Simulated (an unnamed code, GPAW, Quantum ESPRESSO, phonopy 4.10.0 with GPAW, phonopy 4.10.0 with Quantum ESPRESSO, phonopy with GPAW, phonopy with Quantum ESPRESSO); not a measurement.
# ScB (Pm-3m): what a setting does to phonons from forces

Aim: how the phonons of ScB (Pm-3m) from displaced cells move with one setting.

Main program and level: Quantum ESPRESSO 7.5; DFT LDA, scalar-relativistic, plane waves, JTH PAW pseudopotentials (first level).

The structure was built from a prototype and need not be the compound's stable phase.

## 1. Set-up

Symmetry: Pm-3m, No. 221, cubic system. The conventional cell has a = 3.232 Å, b = 3.232 Å, c = 3.232 Å, α = 90.00°, β = 90.00°, γ = 90.00°. Nearest to Sc lie 8 B at 2.80 Å. Nearest to B lie 8 Sc at 2.80 Å. Farther neighbours are not listed.

## 2. A first look

A cheap run with smearing and empty bands tells whether the crystal has a gap, which sets the smearing width and the k meshes later on.

This step: DFT LDA, scalar-relativistic, plane waves, PAW; PAW set soft_1 (unnamed code).

The input, input.yaml:

```yaml
crystal:
  lattice:
    - [3.23161, 0.0, 0.0]
    - [0.0, 3.23161, 0.0]
    - [0.0, 0.0, 3.23161]
  atoms:
    - { symbol: Sc, position: [0.5, 0.5, 0.5] }
    - { symbol: B, position: [0.0, 0.0, 0.0] }
kpoints:
  mp_grid: { grid: [6, 6, 6] }
hamiltonian:
  xc: lda
  pseudopotentials: { kind: paw, paw: { folder: soft_1 }, xc_functional: pbe }
scf:
  occupations: { method: gaussian, width: 0.1 }
output:
  forces: true
  stress: true
  eigenvalues: true
```

Run with:

```bash
$ dft run input.yaml --threads 4 --pin off --max-ram 9216MiB --backend cpu --events-out ev --progress --plain --runs-dir out
```

Numbers of over 12 decimals in the logs are rounded to 6 here.

Output:

```text
Engine: dft, aarch64-unknown-linux-gnu
Pseudopotentials: kind: paw
Pseudopotential: Sc, paw, valence charge 11, recommended cutoff 420 eV (normal), soft_1/Sc.paw
Pseudopotential: B, paw, valence charge 3, recommended cutoff 420 eV (normal), soft_1/B.paw
Functional definition: SPW92
  exchange = slater_x
  correlation = pw_c
Crystal: 2 atoms, lattice volume = 33.749 Å³
Basis set: ecut = 420 eV, 691 PW (Γ)
Bands: 11, of which v1, the nominal top of the filled ones, is band 7 counted from 1 (6 counted from 0)
Symmetry: 48 space group operations
Space group: Pm-3m (ITA 221), of the structure as read, at distance tolerance 3.2e-5 Å
k-points: 20 of 216
Non-local potential: Sc, projectors of the file, l = 0: 3, l = 1: 2, l = 2: 3, l = 3: 1
Non-local potential: B, projectors of the file, l = 0: 2, l = 1: 2, l = 2: 1
PAW form: soft (Blöchl's): semilocal exchange-correlation on the pseudo side does not see the compensation charge
[...]
E_ewald      = -939.691253
  E_core_change = 0.350757  (= ΣΔE_core)
  E_smearing   = -0.007940  (= −TS)
  E_closure    = 0.000000  (closes the sum)
  Σ components = -2237.952768   (vs F -2237.952768, Δ=0.00e0)
--- Forces (eV/Å), atoms counted from 1 ---
  atom   1  Sc     0.00000000    -0.00000000     0.00000000
  atom   2  B     -0.00000000     0.00000000    -0.00000000
  max |Σ_I F_I| component: 3.15e-29 eV/Å
--- Stress (GPa, compression-positive) ---
      -24.094203       0.000000       0.000000
        0.000000     -24.094203       0.000000
        0.000000       0.000000     -24.094203
  P = ⅓ Tr σ = -24.0942 GPa (-240.942 kbar)
--- Band table (eV; the first three rows and the last of 20) ---
  k-point 0: bands = [... 3 lower, -19.6792, -0.1678, 8.1122, 8.1122, 10.5408, 10.5408, 10.5408, 11.3421]
  k-point 1: bands = [... 3 lower, -19.6735, 0.2056, 7.4329, 8.2520, 9.7641, 9.7641, 10.4695, 11.3793]
  k-point 2: bands = [... 3 lower, -19.6620, 1.2284, 5.5315, 8.5582, 9.0174, 9.0174, 11.3683, 11.4549]
  k-point 19: bands = [... 3 lower, -19.8580, 5.4526, 5.6498, 5.6498, 5.6498, 12.2253, 12.2253, 13.7187]
[key lines of the parts left out:]
SCF converged after 7 iterations
Free energy (F): -2237.952768 eV
Fermi energy:    8.264618 eV
```

The job ended after 0.29 s (4 threads of Arm Neoverse V2, shared host; peak memory 0.26 GiB).

Worked out from the results:

| Item | Value |
| --- | --- |
| pressure | -24.09 GPa |
| volume per atom | 16.87 Å³ |
| gap on the k-mesh | 0 eV |

No gap opens on this mesh, so smearing is kept; the start stands at -24 GPa.

## 3. The level's own cell, Quantum ESPRESSO LDA

A level has its own equilibrium cell, which is sought here; levels that aren't relaxed below take the first one's cell. Plane waves with JTH PAW potentials: the basis doesn't move with the atoms and converges with the cutoff.

This step: DFT LDA, scalar-relativistic, plane waves, JTH PAW pseudopotentials (Quantum ESPRESSO 7.5).

The input, relax.py:

```python
import os
import numpy as np
from ase.io import read, write
from ase.calculators.espresso import Espresso, EspressoProfile
from ase.constraints import FixSymmetry
from ase.optimize import BFGS
from ase.filters import FrechetCellFilter

def calculator(label):
    return Espresso(profile=EspressoProfile(command='mpirun -n 4 pw.x -nk 4', pseudo_dir=os.path.abspath('pseudo')), directory=label,
                    pseudopotentials={'Sc': 'Sc.upf', 'B': 'B.upf'}, kpts=(14, 14, 14),
                    input_data=dict(ecutwfc=54.0, ecutrho=270.0, occupations='smearing', smearing='fd', degauss=0.00735, conv_thr=1e-10,
                                    mixing_beta=0.7, electron_maxstep=200, tprnfor=True, tstress=True, disk_io='none'))

atoms = read('POSCAR')
atoms.set_constraint(FixSymmetry(atoms, symprec=1e-3))
atoms.calc = calculator('relax')
opt = BFGS(FrechetCellFilter(atoms), trajectory='relax.traj')
if not opt.run(fmax=0.002, steps=80):
    raise RuntimeError('relaxation not converged')
print('cell', atoms.cell.cellpar().round(4), 'volume per atom', round(atoms.get_volume() / len(atoms), 4))
```

The input, POSCAR:

```
Sc B 
 1.0000000000000000
     3.2316099999999999    0.0000000000000000    0.0000000000000000
     0.0000000000000000    3.2316099999999999    0.0000000000000000
     0.0000000000000000    0.0000000000000000    3.2316099999999999
 Sc  B  
   1   1
Direct
  0.5000000000000000  0.5000000000000000  0.5000000000000000
  0.0000000000000000  0.0000000000000000  0.0000000000000000
```

Run with:

```bash
$ python relax.py
```

Output:

```text
[clock times left out]
Step          Energy          fmax
BFGS:    0    -2236.172733        2.504291
BFGS:    1    -2236.425065        2.200705
BFGS:    2    -2237.051857        0.365643
BFGS:    3    -2237.063323        0.101406
BFGS:    4    -2237.064198        0.002632
BFGS:    5    -2237.064197        0.000135
cell [ 2.9042  2.9042  2.9042 90.     90.     90.    ] volume per atom 12.2478
```

The steps of the relaxation:

```
step  energy less that of the first step (eV)  volume (Å³)
   1                                   0.0000        33.75
   2                                  -0.2523        31.99
   3                                  -0.8791        23.70
   4                                  -0.8906        24.73
   5                                  -0.8915        24.50
   6                                  -0.8915        24.50
```

```
conventional cell, symmetrised  before  after   change
                         a (Å)   3.232  2.904  -10.1 %
                         b (Å)   3.232  2.904  -10.1 %
                         c (Å)   3.232  2.904  -10.1 %
              volume (Å³/atom)   16.87  12.25  -27.4 %
```

The relaxed structure:

```
CELL_PARAMETERS angstrom
2.90422 0.00000 0.00000
0.00000 2.90422 0.00000
0.00000 0.00000 2.90422
ATOMIC_POSITIONS crystal
Sc 0.50000 0.50000 0.50000
B 0.00000 0.00000 0.00000
```

Worked out from the results:

```yaml
volume_per_atom: 12.25 Å³
```

The cutoff is raised for this step, since the stress converges more slowly than the forces and a low one would shrink the cell.

## 4. Displaced cells, Quantum ESPRESSO LDA (own cell)

At the zone centre all cells move alike, so single atoms of the unit cell are moved, by 0.02 Å along the few directions that symmetry leaves unlike. A plane-wave run of another program serves as the yardstick of the series.

The input, forces.py:

```python
import os
import numpy as np
from ase.io import read, write
from ase.calculators.espresso import Espresso, EspressoProfile
from glob import glob

def calculator(label):
    return Espresso(profile=EspressoProfile(command='mpirun -n 4 pw.x -nk 4', pseudo_dir=os.path.abspath('pseudo')), directory=label,
                    pseudopotentials={'Sc': 'Sc.upf', 'B': 'B.upf'}, kpts=(14, 14, 14),
                    input_data=dict(ecutwfc=40.0, ecutrho=200.0, occupations='smearing', smearing='fd', degauss=0.00735, conv_thr=1e-10,
                                    mixing_beta=0.7, electron_maxstep=200, tprnfor=True, tstress=False, disk_io='none'))

forces = []
for name in sorted(glob('POSCAR-*')):
    atoms = read(name, format='vasp')
    atoms.calc = calculator(name.replace('POSCAR', 'disp'))
    forces.append(atoms.get_forces())
    print(name, 'energy', round(atoms.get_potential_energy(), 6), 'eV  largest force', round(float(abs(forces[-1]).max()), 5), 'eV/A', flush=True)
np.save('forces.npy', np.array(forces))
```

The input, POSCAR:

```
Sc B 
 1.0000000000000000
     2.9042186999999990    0.0000000000000000    0.0000000000000000
     0.0000000000000000    2.9042186999999990    0.0000000000000000
     0.0000000000000000    0.0000000000000000    2.9042186999999990
 Sc  B  
   1   1
Direct
  0.5000000000000000  0.5000000000000000  0.5000000000000000
  0.0000000000000000  0.0000000000000000  0.0000000000000000
```

The input, displace.py:

```python
import phonopy
from phonopy.interface.calculator import read_crystal_structure, write_supercells_with_displacements

cell, info = read_crystal_structure('POSCAR', interface_mode='vasp')
ph = phonopy.Phonopy(cell, supercell_matrix=[1, 1, 1], primitive_matrix='P')
ph.generate_displacements(distance=0.02)
write_supercells_with_displacements('vasp', ph.supercell, ph.supercells_with_displacements)
ph.save('phonopy_disp.yaml')
print(len(ph.supercells_with_displacements), 'displaced supercells of', len(ph.supercell), 'atoms')
```

Run with:

```bash
$ python displace.py
$ python forces.py
```

Output:

```text
POSCAR-001 energy -2237.058334 eV  largest force 0.08371 eV/A
POSCAR-002 energy -2237.058335 eV  largest force 0.08369 eV/A
```

The largest force component is 0.084 eV/Å. The forces are taken at 40 Ry, well under the cutoff of the relaxation, so they carry a larger basis error.

## 5. Force constants by phonopy, Quantum ESPRESSO LDA (own cell)

Forces over shifts give the constants, symmetry fills in the rest, and the drift of the forces is removed so that the acoustic modes vanish at Γ.

The input, phonons.py:

```python
import numpy as np
import phonopy

ph = phonopy.load('phonopy_disp.yaml', produce_fc=False, is_nac=False)
f = np.load('forces.npy')
ph.forces = f - f.mean(axis=1, keepdims=True)
ph.produce_force_constants()
ph.symmetrize_force_constants()
ph.run_qpoints([[0, 0, 0]])
print('THz', np.round(ph.qpoints.frequencies[0], 3))
ph.set_irreps([0, 0, 0], degeneracy_tolerance=0.05)
ph.show_irreps()
```

Run with:

```bash
$ python phonons.py
```

Output:

```text
THz [-0.     0.     0.    10.833 10.833 10.833]

-------------------------------
  Irreducible representations
-------------------------------
q-point: [0. 0. 0.]
Point group: m-3m
Point group at q-point: m-3m

Original rotation matrices:

     1         2         3         4         5         6
 --------  --------  --------  --------  --------  --------
  1  0  0  -1  0  0   0 -1  0   0  1  0  -1  0  0   1  0  0
  0  1  0   0 -1  0   1  0  0  -1  0  0   0 -1  0   0  1  0
  0  0  1   0  0 -1   0  0  1   0  0 -1   0  0  1   0  0 -1

     7         8         9        10        11        12
 --------  --------  --------  --------  --------  --------
  0  1  0   0 -1  0   1  0  0  -1  0  0   0 -1  0   0  1  0
 -1  0  0   1  0  0   0 -1  0   0  1  0  -1  0  0   1  0  0
  0  0  1   0  0 -1   0  0 -1   0  0  1   0  0 -1   0  0  1

    13        14        15        16        17        18
 --------  --------  --------  --------  --------  --------
 -1  0  0   1  0  0   0  1  0   0 -1  0   0  0  1   0  0 -1
  0  1  0   0 -1  0   1  0  0  -1  0  0   1  0  0  -1  0  0
  0  0 -1   0  0  1   0  0 -1   0  0  1   0  1  0   0 -1  0

    19        20        21        22        23        24
 --------  --------  --------  --------  --------  --------
  0  0  1   0  0 -1   0  0  1   0  0 -1   0  0  1   0  0 -1
  0 -1  0   0  1  0  -1  0  0   1  0  0   0  1  0   0 -1  0
  1  0  0  -1  0  0   0 -1  0   0  1  0  -1  0  0   1  0  0

    25        26        27        28        29        30
 --------  --------  --------  --------  --------  --------
  0  0 -1   0  0  1   0  0 -1   0  0  1   0  0 -1   0  0  1
  1  0  0  -1  0  0   0 -1  0   0  1  0  -1  0  0   1  0  0
  0 -1  0   0  1  0  -1  0  0   1  0  0   0  1  0   0 -1  0

    31        32        33        34        35        36
 --------  --------  --------  --------  --------  --------
  0  0 -1   0  0  1   0  1  0   0 -1  0   1  0  0  -1  0  0
[...]
37        38        39        40        41        42
 --------  --------  --------  --------  --------  --------
[...]
43        44        45        46        47        48
 --------  --------  --------  --------  --------  --------
[...]
Transformation matrix:

 1.000  0.000  0.000
 0.000  1.000  0.000
 0.000  0.000  1.000

Rotation matrices after transformation matrix:

     E         i        C4        S4       C4^2       sgh
 --------  --------  --------  --------  --------  --------
[...]
C4        S4       C4^2       sgh       C2        sgd
 --------  --------  --------  --------  --------  --------
[...]
C4^2       sgh       C2        sgd       C3        S6
 --------  --------  --------  --------  --------  --------
[...]
C2        sgd       C3        S6        C4        S4
 --------  --------  --------  --------  --------  --------
[...]
C3        S6        C2        sgd       C3        S6
 --------  --------  --------  --------  --------  --------
[...]
C4        S4        C3        S6        C4        S4
 --------  --------  --------  --------  --------  --------
[...]
0  1  0   0 -1  0   0  0  1   0  0 -1   0  0  1   0  0 -1
  1  0  0  -1  0  0   1  0  0  -1  0  0   0 -1  0   0  1  0

    C3        S6        C2        sgd       C3        S6
 --------  --------  --------  --------  --------  --------
  0 -1  0   0  1  0  -1  0  0   1  0  0   0 -1  0   0  1  0
  0  0  1   0  0 -1   0  0  1   0  0 -1   0  0 -1   0  0  1
 -1  0  0   1  0  0   0  1  0   0 -1  0   1  0  0  -1  0  0

    C2        sgd       C3        S6        C4        S4
 --------  --------  --------  --------  --------  --------
 -1  0  0   1  0  0   0  1  0   0 -1  0   1  0  0  -1  0  0
  0  0 -1   0  0  1   0  0 -1   0  0  1   0  0 -1   0  0  1
  0 -1  0   0  1  0  -1  0  0   1  0  0   0  1  0   0 -1  0

Character table:

  1 (  -0.000): T1u
    ( 3,   0.0) ( 3, 180.0) ( 1,   0.0) ( 1, 180.0) ( 1, 180.0) ( 1,   0.0)
    ( 1,   0.0) ( 1, 180.0) ( 1, 180.0) ( 1,   0.0) ( 1, 180.0) ( 1,   0.0)
    ( 1, 180.0) ( 1,   0.0) ( 1, 180.0) ( 1,   0.0) ( 0,   0.0) ( 0,   0.0)
    ( 1, 180.0) ( 1,   0.0) ( 0,   0.0) ( 0,   0.0) ( 1,   0.0) ( 1, 180.0)
    ( 0,   0.0) ( 0,   0.0) ( 1, 180.0) ( 1,   0.0) ( 0,   0.0) ( 0,   0.0)
    ( 1,   0.0) ( 1, 180.0) ( 0,   0.0) ( 0,   0.0) ( 1,   0.0) ( 1, 180.0)
    ( 0,   0.0) ( 0,   0.0) ( 1, 180.0) ( 1,   0.0) ( 0,   0.0) ( 0,   0.0)
    ( 1, 180.0) ( 1,   0.0) ( 0,   0.0) ( 0,   0.0) ( 1,   0.0) ( 1, 180.0)

  4 (  10.833): T1u
    ( 3,   0.0) ( 3, 180.0) ( 1,   0.0) ( 1, 180.0) ( 1, 180.0) ( 1,   0.0)
    ( 1,   0.0) ( 1, 180.0) ( 1, 180.0) ( 1,   0.0) ( 1, 180.0) ( 1,   0.0)
    ( 1, 180.0) ( 1,   0.0) ( 1, 180.0) ( 1,   0.0) ( 0,   0.0) ( 0,   0.0)
    ( 1, 180.0) ( 1,   0.0) ( 0,   0.0) ( 0,   0.0) ( 1,   0.0) ( 1, 180.0)
    ( 0,   0.0) ( 0,   0.0) ( 1, 180.0) ( 1,   0.0) ( 0,   0.0) ( 0,   0.0)
    ( 1,   0.0) ( 1, 180.0) ( 0,   0.0) ( 0,   0.0) ( 1,   0.0) ( 1, 180.0)
    ( 0,   0.0) ( 0,   0.0) ( 1, 180.0) ( 1,   0.0) ( 0,   0.0) ( 0,   0.0)
    ( 1, 180.0) ( 1,   0.0) ( 0,   0.0) ( 0,   0.0) ( 1,   0.0) ( 1, 180.0)
```

Worked out from the results:

```
highest optical zone-centre mode (no LO-TO term) : 361.4 cm⁻¹
lowest optical zone-centre mode                  : 361.4 cm⁻¹
```

No LO-TO term; unit eigenvectors of the mass-weighted matrix. Modes at Γ, with each element's share of the kinetic energy:

```
mode  frequency (cm⁻¹)  symmetry  Sc %  B %
   1               0.0       T1u    81   19
   2               0.0       T1u    81   19
   3               0.0       T1u    81   19
   4             361.4       T1u    19   81
   5             361.4       T1u    19   81
   6             361.4       T1u    19   81
```

Displacements in mode 4 (361.4 cm⁻¹), the largest set to 1:
```
Sc1  0.00 -0.01 -0.24
B2   0.00  0.05  1.00
```

The lowest optical mode at Γ lies at 361 cm⁻¹.

## 6. Displaced cells, cutoff 800 eV

The cutoff sets the plane-wave basis or, with atomic orbitals, the real-space grid on which the energy ripples as atoms move; second derivatives magnify both errors, so it is scanned. Plane waves don't move with the atoms and converge with the cutoff; the PAW setups add fixed atomic parts.

This step: DFT LDA, scalar-relativistic, plane waves, GPAW PAW setups (GPAW 26.7.0).

The input, forces.py:

```python
import os
import numpy as np
from ase.io import read, write
from gpaw import GPAW, PW, FermiDirac
from glob import glob
from ase.parallel import parprint, world

def calculator(label):
    return GPAW(mode=PW(800), xc='LDA', kpts={'size': (14, 14, 14), 'gamma': True}, occupations=FermiDirac(0.1),
                convergence={'forces': 1e-4, 'density': 1e-7}, maxiter=200, txt=label + '.txt')

forces = []
for name in sorted(glob('POSCAR-*')):
    atoms = read(name, format='vasp')
    atoms.calc = calculator(name.replace('POSCAR', 'disp'))
    forces.append(atoms.get_forces())
    parprint(name, 'energy', round(atoms.get_potential_energy(), 6), 'eV  largest force', round(float(abs(forces[-1]).max()), 5), 'eV/A', flush=True)
if world.rank == 0:
    np.save('forces.npy', np.array(forces))
```

POSCAR is that of step 4.

displace.py is that of step 4.

Run with:

```bash
$ python displace.py
$ mpirun -n 4 gpaw python forces.py
```

Output:

```text
POSCAR-001 energy -12.767282 eV  largest force 0.08266 eV/A
POSCAR-002 energy -12.767282 eV  largest force 0.08266 eV/A
```

The largest force component is 0.083 eV/Å.

## 7. Force constants by phonopy, cutoff 800 eV

phonons.py is that of step 5.

Run with:

```bash
$ python phonons.py
```

Output:

```text
THz [-0.     0.     0.    10.766 10.766 10.766]

-------------------------------
  Irreducible representations
-------------------------------
q-point: [0. 0. 0.]
Point group: m-3m
Point group at q-point: m-3m

Original rotation matrices:

     1         2         3         4         5         6
 --------  --------  --------  --------  --------  --------
  1  0  0  -1  0  0   0 -1  0   0  1  0  -1  0  0   1  0  0
  0  1  0   0 -1  0   1  0  0  -1  0  0   0 -1  0   0  1  0
  0  0  1   0  0 -1   0  0  1   0  0 -1   0  0  1   0  0 -1

     7         8         9        10        11        12
 --------  --------  --------  --------  --------  --------
[...]
13        14        15        16        17        18
 --------  --------  --------  --------  --------  --------
[...]
37        38        39        40        41        42
[...]
43        44        45        46        47        48
[...]
Transformation matrix:

 1.000  0.000  0.000
 0.000  1.000  0.000
 0.000  0.000  1.000

[...]
C4        S4       C4^2       sgh       C2        sgd
[...]
C4^2       sgh       C2        sgd       C3        S6
[...]
C2        sgd       C3        S6        C4        S4
[...]
C3        S6        C2        sgd       C3        S6
[...]
C4        S4        C3        S6        C4        S4
[...]
C3        S6        C2        sgd       C3        S6
 --------  --------  --------  --------  --------  --------
[...]
C2        sgd       C3        S6        C4        S4
 --------  --------  --------  --------  --------  --------
[...]
0  0 -1   0  0  1   0  0 -1   0  0  1   0  0 -1   0  0  1
  0 -1  0   0  1  0  -1  0  0   1  0  0   0  1  0   0 -1  0

Character table:

  1 (   0.000): T1u
    ( 3,   0.0) ( 3, 180.0) ( 1,   0.0) ( 1, 180.0) ( 1, 180.0) ( 1,   0.0)
    ( 1,   0.0) ( 1, 180.0) ( 1, 180.0) ( 1,   0.0) ( 1, 180.0) ( 1,   0.0)
    ( 1, 180.0) ( 1,   0.0) ( 1, 180.0) ( 1,   0.0) ( 0,   0.0) ( 0,   0.0)
[...]
4 (  10.766): T1u
[...]
( 0,   0.0) ( 0,   0.0) ( 1, 180.0) ( 1,   0.0) ( 0,   0.0) ( 0,   0.0)
    ( 1, 180.0) ( 1,   0.0) ( 0,   0.0) ( 0,   0.0) ( 1,   0.0) ( 1, 180.0)
```

The highest optical mode goes from 361.4 cm⁻¹ in the first run to 359.1 cm⁻¹ in the same cell.

## 8. The two compared: Quantum ESPRESSO LDA JTH PAW 40 (own cell) and GPAW LDA 800

Modes are matched by rank at each shared wavevector, so modes of unlike symmetry can be paired where their order differs.

Worked out from the results:

```yaml
root_mean_square_difference: 2.26 cm⁻¹
largest_difference: 2.26 cm⁻¹
```

Mode numbers are those of the first run; the acoustic modes at Γ are left out. Frequencies side by side, by row:

```
q (reciprocal lattice)  mode  Quantum ESPRESSO LDA JTH PAW 40 (own cell) (cm⁻¹)  GPAW LDA 800 (cm⁻¹)
                 0 0 0     4                                              361.4                359.1
                 0 0 0     5                                              361.4                359.1
                 0 0 0     6                                              361.4                359.1
```

The largest difference on the solved modes is 2.3 cm⁻¹, 0.63 % of the first level's highest frequency.

[end of part 1 of 2]

[Host names and launcher messages were left out of these logs when they were recorded.]

[Logs are printed without paths, hosts, clocks, repeated set-up lines and the standing remarks that a program may print on its own settings, such as how far it seeks lower states.]

[Hosts, paths, dates, database ids (printed as entryN), source tags and the programs' standing remarks are cut or masked in the printed files.]
